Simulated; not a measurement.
# What other settings do to the phonons of H2Pb (model cell, started as rutile)

Which inputs matter for the phonons of H2Pb (model cell, started as rutile), and which break the run?

Main program and level: unnamed code; DFT PBEsol, scalar-relativistic, plane waves, PAW.

The structure was built from a prototype and need not be the compound's stable phase.

## Step 1: The structure

It takes space group P4_2/mnm (No. 136, tetragonal). Conventional cell: a = 4.954 Å, b = 4.954 Å, c = 3.759 Å, α = 90.00°, β = 90.00°, γ = 90.00°. Nearest to Pb lie 6 H at 2.21 to 2.28 Å. H has 3 Pb at 2.21 to 2.28 Å nearest. Farther neighbours are not listed.

## Step 2: Phonons on a q mesh

The cell comes from relaxations at this level that are not shown. Stability and thermal properties need the whole zone. Linear response on a 2×2×2 q mesh gives force constants as far as a supercell of that size would.

input.yaml

```yaml
crystal:
  lattice:
    - [4.9543492694, 0.0, 0.0]
    - [0.0, 4.9543492694, 0.0]
    - [0.0, 0.0, 3.7593839155]
  atoms:
    - { symbol: Pb, position: [0.0, 0.0, 0.0] }
    - { symbol: Pb, position: [0.5, 0.5, 0.5] }
    - { symbol: H, position: [0.3153257571, 0.3153257571, 0.0] }
    - { symbol: H, position: [0.6846742429, 0.6846742429, 0.0] }
    - { symbol: H, position: [0.8153257571, 0.1846742429, 0.5] }
    - { symbol: H, position: [0.1846742429, 0.8153257571, 0.5] }
kpoints:
  mp_grid: { grid: [6, 6, 8] }
hamiltonian:
  xc: pbesol
scf:
  occupations: { method: methfessel_paxton, width: 0.15 }
output:
  eigenvalues: true
phonons:
  method: dfpt
  qmesh: [2, 2, 2]
  temperatures: { t_max: 1000, t_step: 50 }
  qpath:
    path:
      - [[0.0, 0.0, 0.0], [0.0, 0.5, 0.0], [0.5, 0.5, 0.0], [0.0, 0.0, 0.0], [0.0, 0.0, 0.5], [0.0, 0.5, 0.5], [0.5, 0.5, 0.5], [0.0, 0.0, 0.5]]
      - [[0.0, 0.5, 0.0], [0.0, 0.5, 0.5]]
      - [[0.5, 0.5, 0.0], [0.5, 0.5, 0.5]]
    npoints: 10
```

Run with:

```console
dft run input.yaml --threads 8 --pin off --max-ram 14336MiB --backend cpu --events-out ev --progress --plain --runs-dir out
```

Numbers of over 12 decimals in the logs are rounded to 6 here.

Log:

```text
Warning: phonons: the dynamical matrix that this run interpolates holds no multipole term above the dipole-dipole one, and a site of this crystal is no centre of inversion, so its interpolated transverse optical and acoustic branches and sound speeds can stay off near Gamma, and the density of states and the thermodynamics with them. What a run solves at a wave vector of phonons.qpoints, Gamma apart, where the deck admits one, is free of this, and under fd what a larger phonons.supercell samples
Engine: dft, aarch64-unknown-linux-gnu
Pseudopotentials: kind: paw
Pseudopotential: Pb, paw, valence charge 14, recommended cutoff 420 eV (normal), Pb.paw
Pseudopotential: H, paw, valence charge 1, recommended cutoff 420 eV (normal), H.paw
Functional definition: PBEsol
  exchange = pbesol_x
  correlation = pbesol_c
Crystal: 6 atoms, lattice volume = 92.276 Å³
Basis set: ecut = 420 eV, 1833 PW (Γ), exchange–correlation on 72×72×60 points (8 copies of the dense FFT grid, shifted against one another)
Bands: 22, of which v1, the nominal top of the filled ones, is band 16 counted from 1 (15 counted from 0)
Symmetry: 16 space group operations
k-points: 50 of 288
Non-local potential: Pb, projectors of the file, l = 0: 2, l = 1: 2, l = 2: 2, l = 3: 2
Non-local potential: H, projectors of the file, l = 0: 2, l = 1: 1
PAW form: soft (Blöchl's): semilocal exchange-correlation on the pseudo side does not see the compensation charge
PAW frozen core: Pb, regenerated for the run's functional, and the local potential with it (the file was generated under x = pbe(κ = 0.804, μ = 0.219515), c = pbe(β = 0.066725))
PAW one-centre angular grid: Pb, 590 points (default); XC on 64 Gauss nodes
PAW one-centre angular grid: H, 110 points (default); XC on 64 Gauss nodes
Initial density: superposition of atomic densities (neutral atoms: chi_scale 0, normalization atom), corrected by the library's trained network
Initial wavefunctions: pseudopotential atomic-orbital guess
Functional: x = pbesol(κ = 0.804, μ = 0.123457), c = pbesol(β = 0.046)
SCF iter   1: F=—  HF=-23569.821357 eV  |F-HF|=—  |Δ(HF+E_count)|=         —  Δρ=9.73e-3  dr2=7.98e-2  ethr=1.77e-3  ⟨swp⟩=6.2  Hψ=5324  notcnv=0
preconditioner: auto → Resta (q_TF=auto, 2.287 Å⁻¹)  ε∞=2.9  [insulator: Δε(μ)=0.153 eV  Ē_g=16.065 eV  σ=0.150 eV  W_gap=0.61  n_scr=18 (ndim 8)  ℏωp=21.9 eV  f_vac=0.001  D(μ)=1.38/eV (n_scr^D=4)  ε∞_Penn≈2.9]
SCF iter   2: F=—  HF=-23569.796481 eV  |F-HF|=—  |Δ(HF+E_count)|=   2.49e-2  S|Δr|=    0.00e0  Δρ=3.67e-3  dr2=1.21e-2  ethr=2.49e-4  ⟨swp⟩=1.1  Hψ=1508  notcnv=0  defer=2
SCF iter   3: F=—  HF=-23569.792600 eV  |F-HF|=—  |Δ(HF+E_count)|=   3.88e-3  S|Δr|=    0.00e0  Δρ=3.38e-4  dr2=1.00e-4  ethr=3.77e-5  ⟨swp⟩=2.0  Hψ=1247  notcnv=0  defer=2
SCF iter   4: F=—  HF=-23569.792640 eV  |F-HF|=—  |Δ(HF+E_count)|=   4.01e-5  S|Δr|=    0.00e0  Δρ=1.59e-4  dr2=2.05e-5  ethr=3.12e-7  ⟨swp⟩=2.1  Hψ=1435  notcnv=0  defer=2
SCF iter   5: F=—  HF=-23569.792654 eV  |F-HF|=—  |Δ(HF+E_count)|=   1.45e-5  S|Δr|=    0.00e0  Δρ=3.09e-5  dr2=7.81e-7  ethr=6.40e-8  ⟨swp⟩=2.0  Hψ=1333  notcnv=0  defer=2
SCF iter   6: F=—  HF=-23569.792653 eV  |F-HF|=—  |Δ(HF+E_count)|=   8.64e-7  S|Δr|=    0.00e0  Δρ=6.09e-6  dr2=3.82e-8  ethr=2.44e-9  ⟨swp⟩=2.0  Hψ=1848  notcnv=0  defer=2
SCF iter   7: F=—  HF=-23569.792653 eV  |F-HF|=—  |Δ(HF+E_count)|=   2.31e-8  S|Δr|=    0.00e0  Δρ=2.22e-6  dr2=3.41e-9  ethr=1.19e-10  ⟨swp⟩=3.0  Hψ=1868  notcnv=0  defer=2
SCF iter   8: F=—  HF=-23569.792653 eV  |F-HF|=—  |Δ(HF+E_count)|=  8.55e-10  S|Δr|=    0.00e0  Δρ=2.85e-7  dr2=7.41e-11  ethr=1.06e-11  ⟨swp⟩=2.0  Hψ=1782  notcnv=0  defer=2
SCF iter   9: F=-23569.792653 eV  HF=-23569.792653 eV  |F-HF|=3.64e-12  |Δ(HF+E_count)|=  2.91e-11  S|Δr|=    0.00e0  Δρ=4.15e-8  dr2=1.02e-12  ethr=1.00e-12  ⟨swp⟩=10.3  Hψ=6321  notcnv=0
SCF 1 converged in 9 iterations: F = -23569.792653 eV  dr2 = 1.02e-12
  greatest PAW one-centre occupation: 0.980 electrons in one spin orbital (limit 2), on the Pb atom at site 1 (counted from 0), in its partial waves of l = 2
Initial density: read from a saved state, or passed on in memory by an earlier SCF of this step, an earlier step, the calling program or the single point that the run made first
iter 1 solved again at ethr=4.16e-7 eV; its pass at ethr=3.10e-3 eV (dr2=1.33e-4 eV) is discarded
SCF iter   1: F=—  HF=-23569.792656 eV  |F-HF|=—  |Δ(HF+E_count)|=         —  Δρ=1.41e-6  dr2=1.03e-9  ethr=4.16e-7  ⟨swp⟩=3.5  Hψ=8425  notcnv=0
eigensolver tolerance schedule: the retry pair's looser diagonalisation over-reported the residual by 129855.56 of it (diagonalisation noise at an unbounded share of the residual, at the tolerance the schedule requests for it); recorded, not acted on — ethr = c·dr2/N_el stays at c = 1.0e-1
preconditioner: auto → Kerker (q_TF=auto, 2.287 Å⁻¹)  [metal: Δε(μ)=0.039 eV  Ē_g=16.042 eV  σ=0.150 eV  W_gap=0.22  n_scr=18 (ndim 8)  ℏωp=21.9 eV  f_vac=0.000  D(μ)=1.39/eV (n_scr^D=4)]
SCF iter   2: F=—  HF=-23569.792653 eV  |F-HF|=—  |Δ(HF+E_count)|=   2.82e-6  S|Δr|=    0.00e0  Δρ=7.53e-7  dr2=3.05e-10  ethr=3.20e-12  ⟨swp⟩=3.7  Hψ=2627  notcnv=0
SCF iter   3: F=—  HF=-23569.792653 eV  |F-HF|=—  |Δ(HF+E_count)|=  9.09e-11  S|Δr|=    0.00e0  Δρ=4.77e-7  dr2=1.20e-10  ethr=1.00e-12  ⟨swp⟩=1.0  Hψ=1125  notcnv=0
SCF iter   4: F=—  HF=-23569.792653 eV  |F-HF|=—  |Δ(HF+E_count)|=  3.64e-11  S|Δr|=    0.00e0  Δρ=2.29e-7  dr2=2.67e-11  ethr=1.00e-12  ⟨swp⟩=1.0  Hψ=1100  notcnv=0
SCF iter   5: F=—  HF=-23569.792653 eV  |F-HF|=—  |Δ(HF+E_count)|=  1.09e-11  S|Δr|=    0.00e0  Δρ=1.70e-7  dr2=1.48e-11  ethr=1.00e-12  ⟨swp⟩=3.1  Hψ=3051  notcnv=0
SCF iter   6: F=-23569.792653 eV  HF=-23569.792653 eV  |F-HF|=3.64e-12  |Δ(HF+E_count)|=    0.00e0  S|Δr|=    0.00e0  Δρ=6.94e-8  dr2=2.48e-12  ethr=1.00e-12  ⟨swp⟩=2.0  Hψ=2099  notcnv=0
SCF 2 converged in 6 iterations: F = -23569.792653 eV  dr2 = 2.48e-12
phonons: the bands overlap, so this run is a metal and interpolates without the dipole-dipole term. If the crystal is really an insulator or semiconductor, its LO-TO splitting is missing
NSCF: frozen V_eff on 50 k-points
NSCF: frozen V_eff on 100 k-points
DFPT response loops at q = (0, 0, 0) (fractional): preconditioner auto → Kerker (q_TF=auto, 2.287 Å⁻¹) (partly filled bands, converged f_vac=0.000); β = 1.00, the filter's whole step (`scf.mixing.beta` (0.50) is not read by the response loops under this deck's `scf.mixing.preconditioner`; to damp them name `kerker` or `kerker_dos`, under which they read `scf.mixing.beta`, and type it under 1.00, their step now; both keys bind the ground state too); Broyden in place of MSR1
NSCF: frozen V_eff on 200 k-points
DFPT response loops at q = (0, 0, -0.5) (fractional): mixed as the last ones told, above
NSCF: frozen V_eff on 200 k-points
DFPT response loops at q = (0, -0.5, 0) (fractional): mixed as the last ones told, above
NSCF: frozen V_eff on 200 k-points
DFPT response loops at q = (0, -0.5, -0.5) (fractional): mixed as the last ones told, above
NSCF: frozen V_eff on 200 k-points
DFPT response loops at q = (-0.5, -0.5, 0) (fractional): mixed as the last ones told, above
NSCF: frozen V_eff on 200 k-points
DFPT response loops at q = (-0.5, -0.5, -0.5) (fractional): mixed as the last ones told, above
SCF converged after 9 iterations
Stability not checked: this state was not tested for a lower state beside it, because cold or Methfessel-Paxton smearing, or corrected tetrahedra, fill the levels in a way that the test cannot read (fill_not_monotonic; see scf.lower_state_search)
Free energy (F): -23569.792653 eV
Harris-Foulkes:  -23569.792653 eV  (|F-HF|=3.64e-12)
Internal energy: -23569.790624 eV  (E = F + TS)
E sigma→0 (E₀):  -23569.792146 eV
Entropy (-TS):   -0.002030 eV (-0.338 meV/atom)
Fermi energy:    6.982508 eV
--- Per-component energies (eV) ---
  E_band       = -187.082317
  E_kinetic    = 626.788916
  E_local      = -2523.985347  (includes V_loc(G=0)·N_el)
  E_nonlocal   = 709.029321
  E_hartree    = 990.124429
  E_xc         = -471.770202
  E_vxc        = -309.275908  (∫ρ·V_xc dr)
  E_paw        = -20511.302160  (= ΣΔE_a)
  E_vpaw       = -669.884279  (= ΣTr[D̂ρ^β])
  E_aug_tail   = -0.003908  (compensation charges beyond the density's cutoff)
  E_ewald      = -2388.795905
  E_core_change = 0.124233  (= ΣΔE_core)
  E_smearing   = -0.002030  (= −TS)
  E_closure    = -0.000000  (closes the sum)
  Σ components = -23569.792653   (vs F -23569.792653, Δ=0.00e0)
--- Band table (eV; the first three rows and the last of 50) ---
  k-point 0: bands = [... 12 lower, 1.9760, 1.9760, 5.3964, 8.3554, 9.3089, 9.5230, 9.5230, 9.8669, ... 2 higher]
  k-point 1: bands = [... 12 lower, 2.1435, 2.1435, 4.3050, 8.3350, 9.1445, 9.4546, 9.6363, 9.6363, ... 2 higher]
  k-point 2: bands = [... 12 lower, 2.6048, 2.6048, 2.6769, 6.1406, 9.3430, 9.3430, 9.8934, 10.1240, ... 2 higher]
  k-point 49: bands = [... 12 lower, 1.8331, 1.8331, 2.7900, 2.7900, 6.1066, 6.1066, 12.3770, 12.3770, ... 2 higher]
--- Phonons (Γ-DFPT): 4 representative perturbations + reference (Σ response iterations 13) ---
  ASR residual: 1.735e-5 → 0.000e0 eV/Å²; symmetrization residual: 6.101e-7 eV/Å²
  ASR residual per site (eV/Å²): 1.73e-5 1.73e-5 3.84e-6 3.84e-6 3.84e-6 3.84e-6
  Γ frequencies (cm⁻¹): -431.21 -215.45 0.00 0.00 0.00 53.03 78.76 78.76 156.36 346.58 346.58 431.32 431.32 526.29 718.42 718.42 959.12 1068.84
--- Phonons (arbitrary-q DFPT): 6 irreducible q on the 2×2×2 mesh ---
  q = [0.0000, 0.0000, 0.0000] (star 1, of the zone-centre solve; hermiticity 3.39e-7, symmetrization 2.98e-12): -431.21 -215.45 0.00 0.00 0.00 53.03 78.76 78.76 156.36 346.58 346.58 431.32 431.32 526.29 718.42 718.42 959.12 1068.84
  q = [0.0000, 0.0000, -0.5000] (star 1, 4 solved perturbations in 330 linear systems a pass and spin channel, the states on 100 of 288 k-point pairs; hermiticity 1.95e-7, symmetrization 2.55e-12): -773.33 -773.33 -193.82 -193.82 56.69 56.69 59.67 59.67 103.67 103.67 400.17 400.17 661.04 661.04 677.78 677.78 929.67 929.67
  q = [0.0000, -0.5000, 0.0000] (star 2, 6 solved perturbations on 100 of 288 k-point pairs; hermiticity 3.19e-7, symmetrization 2.97e-13): -209.94 -209.94 37.57 37.57 49.53 49.53 60.50 60.50 253.07 253.07 463.20 463.20 733.15 733.15 752.66 752.66 899.66 899.66
  q = [0.0000, -0.5000, -0.5000] (star 2, 6 solved perturbations on 100 of 288 k-point pairs; hermiticity 2.89e-7, symmetrization 2.04e-13): -611.23 -611.23 42.62 42.62 58.31 58.31 98.54 98.54 274.12 274.12 288.80 288.80 589.09 589.09 679.74 679.74 973.67 973.67
  q = [-0.5000, -0.5000, 0.0000] (star 1, 4 solved perturbations in 330 linear systems a pass and spin channel, the states on 100 of 288 k-point pairs; hermiticity 2.38e-7, symmetrization 1.73e-12): -309.08 -309.08 11.17 11.17 34.27 34.27 55.07 55.07 303.89 303.89 376.17 376.17 476.62 476.62 730.49 730.49 998.42 998.42
  q = [-0.5000, -0.5000, -0.5000] (star 1, 4 solved perturbations in 330 linear systems a pass and spin channel, the states on 100 of 288 k-point pairs; hermiticity 1.90e-7, symmetrization 1.04e-12): -675.04 -675.04 42.96 42.96 64.28 64.28 99.20 99.20 346.02 346.02 395.30 395.30 650.29 650.29 664.80 664.80 938.74 938.74
  sum rule: each row above includes the acoustic sum rule's correction from the zone centre's row sums; it moved no ω² by more than (1.02 cm⁻¹)²
  mesh force constants: q→R imaginary residual 2.38e-17; ASR residual 1.735e-5 → 0.000e0 eV/Å²; symmetrization residual 1.776e-15 eV/Å²
  interpolated dispersion: 93 rows × 18 modes
  density of states and harmonic sums: on the 14×14×16 q-mesh, interpolated from the force constants of a 2×2×2 supercell (no non-analytic term)
  largest difference from the sums on the solved wave vectors: F 1.89e-1 eV, S 2.69e-4 and C_V 9.56e-5 eV/K
  zero-point energy: 0.376710 eV/cell   skipped modes (ω ≤ 0): 571, of them read as no rigid motion or as one in doubt: 568 (1.663e0 modes/cell left out, lowest -773.33 cm⁻¹)   left out of the sums: 9.24e-2 of the cell's modes: C_V's classical limit lies that fraction below 3 k_B per atom; for a crystal, a wire or a layer, F and S can be off by more, and a phonons.interpolated_qmesh denser along its periods is the remedy for the sampling
```

It took 83 s on 8 threads of Arm Neoverse V1, shared host; peak memory 0.93 GiB; 10 min of CPU time.

The column dr2 measures how far the density is from self-consistency, as an energy; F and HF (Harris–Foulkes) agree once it is small.

Numbers from this step:

```
volume per atom                                         : 15.38 Å³
gap on the k-mesh                                       : 0 eV
sum-rule residual before enforcement                    : 1.73e-5 eV/Å²
lowest frequency on the path                            : -773.3 cm⁻¹
point group                                             : 4/mmm
highest frequency on the path or at a solved wavevector : 1069 cm⁻¹
highest optical mode at the zone centre (no LO-TO term) : 1069 cm⁻¹
lowest optical zone-centre mode                         : -431.2 cm⁻¹
lowest mode on the q mesh (acoustic modes at Γ apart)   : -773.3 cm⁻¹
```

Frequencies (cm⁻¹) solved at each irreducible wavevector; negative means imaginary. Frequencies by wavevector, by row:

```tsv
q in reciprocal lattice units	star	mode 1	mode 2	mode 3	mode 4	mode 16	mode 17	mode 18
0 0 0	1	-431.2	-215.4	0	0	718.4	959.1	1069
0 0 -0.5	1	-773.3	-773.3	-193.8	-193.8	677.8	929.7	929.7
0 -0.5 0	2	-209.9	-209.9	37.6	37.6	752.7	899.7	899.7
0 -0.5 -0.5	2	-611.2	-611.2	42.6	42.6	679.7	973.7	973.7
-0.5 -0.5 0	1	-309.1	-309.1	11.2	11.2	730.5	998.4	998.4
-0.5 -0.5 -0.5	1	-675	-675	43	43	664.8	938.7	938.7
```

Symmetry leaves 6 wavevectors to solve. The lowest mode among them, the acoustic zeros apart, lies at q = (0, 0, -0.5) and is imaginary, 773.3i cm⁻¹, so the energy falls along it.

## Step 3: Test: Methfessel-Paxton smearing 0.05 eV

The change under test: Methfessel-Paxton smearing 0.05 eV. Smearing changes how the states near the Fermi level or the gap screen a displacement.

input.yaml, as its differences from that of step 2:

```diff
@@ -17,3 +17,3 @@
 scf:
-  occupations: { method: methfessel_paxton, width: 0.15 }
+  occupations: { method: methfessel_paxton, width: 0.05 }
 output:
```

Log:

```text
[...]
Crystal: 6 atoms, lattice volume = 92.276 Å³
Basis set: ecut = 420 eV, 1833 PW (Γ), exchange–correlation on 72×72×60 points (8 copies of the dense FFT grid, shifted against one another)
Bands: 22, of which v1, the nominal top of the filled ones, is band 16 counted from 1 (15 counted from 0)
Symmetry: 16 space group operations
k-points: 50 of 288
[...]
SCF iter   1: F=—  HF=-23569.819545 eV  |F-HF|=—  |Δ(HF+E_count)|=         —  Δρ=9.78e-3  dr2=8.08e-2  ethr=1.77e-3  ⟨swp⟩=6.6  Hψ=5478  notcnv=0
[...]
SCF iter  10: F=-23569.791462 eV  HF=-23569.791462 eV  |F-HF|=1.09e-11  |Δ(HF+E_count)|=  3.64e-12  S|Δr|=    0.00e0  Δρ=5.81e-8  dr2=2.48e-12  ethr=1.00e-12  ⟨swp⟩=9.3  Hψ=6759  notcnv=0
SCF 1 converged in 10 iterations: F = -23569.791462 eV  dr2 = 2.48e-12
[...]
SCF iter   5: F=-23569.791462 eV  HF=-23569.791462 eV  |F-HF|=1.09e-11  |Δ(HF+E_count)|=  3.64e-12  S|Δr|=    0.00e0  Δρ=9.49e-8  dr2=4.70e-12  ethr=1.00e-12  ⟨swp⟩=3.1  Hψ=3046  notcnv=0
SCF 2 converged in 5 iterations: F = -23569.791462 eV  dr2 = 4.70e-12
[...]
NSCF: frozen V_eff on 50 k-points
[...]
SCF converged after 10 iterations
[...]
Free energy (F): -23569.791462 eV
[...]
Internal energy: -23569.791056 eV  (E = F + TS)
E sigma→0 (E₀):  -23569.791360 eV
Entropy (-TS):   -0.000406 eV (-0.068 meV/atom)
Fermi energy:    7.005643 eV
[...]
--- Band table (eV; the first three rows and the last of 50) ---
  k-point 0: bands = [... 12 lower, 1.9802, 1.9802, 5.4023, 8.3582, 9.3101, 9.5254, 9.5254, 9.8716, ... 2 higher]
  k-point 1: bands = [... 12 lower, 2.1478, 2.1478, 4.3102, 8.3394, 9.1481, 9.4558, 9.6384, 9.6384, ... 2 higher]
  k-point 2: bands = [... 12 lower, 2.6093, 2.6093, 2.6819, 6.1450, 9.3444, 9.3444, 9.8946, 10.1281, ... 2 higher]
  k-point 49: bands = [... 12 lower, 1.8377, 1.8377, 2.7946, 2.7946, 6.1077, 6.1077, 12.3811, 12.3811, ... 2 higher]
[...]
ASR residual: 5.238e-5 → 0.000e0 eV/Å²; symmetrization residual: 7.783e-7 eV/Å²
  ASR residual per site (eV/Å²): 5.24e-5 5.24e-5 4.67e-6 4.67e-6 4.67e-6 4.67e-6
[...]
--- Phonons (arbitrary-q DFPT): 6 irreducible q on the 2×2×2 mesh ---
[...]
interpolated dispersion: 93 rows × 18 modes
[...]
```

The job ended after 85 s (8 threads; peak memory 0.92 GiB; 11 min of CPU time).

Numbers from this step:

```
sum-rule residual before enforcement                  : 5.24e-5 eV/Å²
lowest frequency on the path                          : -686.3 cm⁻¹
lowest optical zone-centre mode                       : -436.9 cm⁻¹
lowest mode on the q mesh (acoustic modes at Γ apart) : -686.3 cm⁻¹
```

Frequencies (cm⁻¹) solved at each irreducible wavevector; negative means imaginary. Frequencies by wavevector, by row:

```tsv
q in reciprocal lattice units	star	mode 1	mode 2	mode 3	mode 4	mode 16	mode 17	mode 18
0 0 0	1	-436.9	-296.7	0	0	659.7	954.6	1069
0 0 -0.5	1	-686.3	-686.3	-246.6	-246.6	686.1	935.1	935.1
0 -0.5 0	2	-230.6	-230.6	37.7	37.7	758.3	904.7	904.7
0 -0.5 -0.5	2	-545.2	-545.2	43.2	43.2	703.6	976.2	976.2
-0.5 -0.5 0	1	-324.3	-324.3	-116	-116	738.4	994.6	994.6
-0.5 -0.5 -0.5	1	-540.1	-540.1	43.7	43.7	675.6	944.2	944.2
```

Patterns of degenerate modes are one choice out of their space. Modes at Γ, with each element's share of the kinetic energy (negative means imaginary):

```tsv
mode	frequency (cm⁻¹)	symmetry	Pb %	H %
1	-436.9	B1u	1	99
2	-296.7	A2u	1	99
3	0.0	acoustic	99	1
4	0.0	acoustic	99	1
5	0.0	acoustic	99	1
6	53.6	B1u	99	1
7	79.2	Eu	99	1
8	79.2	Eu	99	1
9	142.7	B1g	0	100
10	345.2	Eu	2	98
11	345.2	Eu	2	98
12	433.4	Eu	1	99
13	433.4	Eu	1	99
14	578.6	A2g	0	100
15	659.7	Eg	0	100
16	659.7	Eg	0	100
17	954.6	B2g	0	100
18	1068.8	A1g	0	100
```

Displacements in mode 1 (-436.9 cm⁻¹), the largest set to 1:
```
Pb1  0.00  0.00  0.01
Pb2  0.00  0.00 -0.01
H3   0.00  0.00  1.00
H4   0.00  0.00  1.00
H5   0.00  0.00 -1.00
H6   0.00  0.00 -1.00
```

Displacements in mode 18 (1068.8 cm⁻¹), the largest set to 1:
```
Pb1  0.00  0.00  0.00
Pb2  0.00  0.00  0.00
H3  -1.00 -1.00  0.00
H4   1.00  1.00  0.00
H5  -1.00  1.00  0.00
H6   1.00 -1.00  0.00
```

With Methfessel-Paxton smearing 0.05 eV the modes on the same q mesh, paired by rank, move by up to 152.7 cm⁻¹.

(Part 1 of 2 ends here.)

[Logs are printed without paths, hosts, clocks, repeated set-up lines and the standing remarks that a program may print on its own settings, such as how far it seeks lower states.]

[Hosts, paths, dates, database ids (printed as entryN), source tags and the programs' standing remarks are cut or masked in the printed files.]
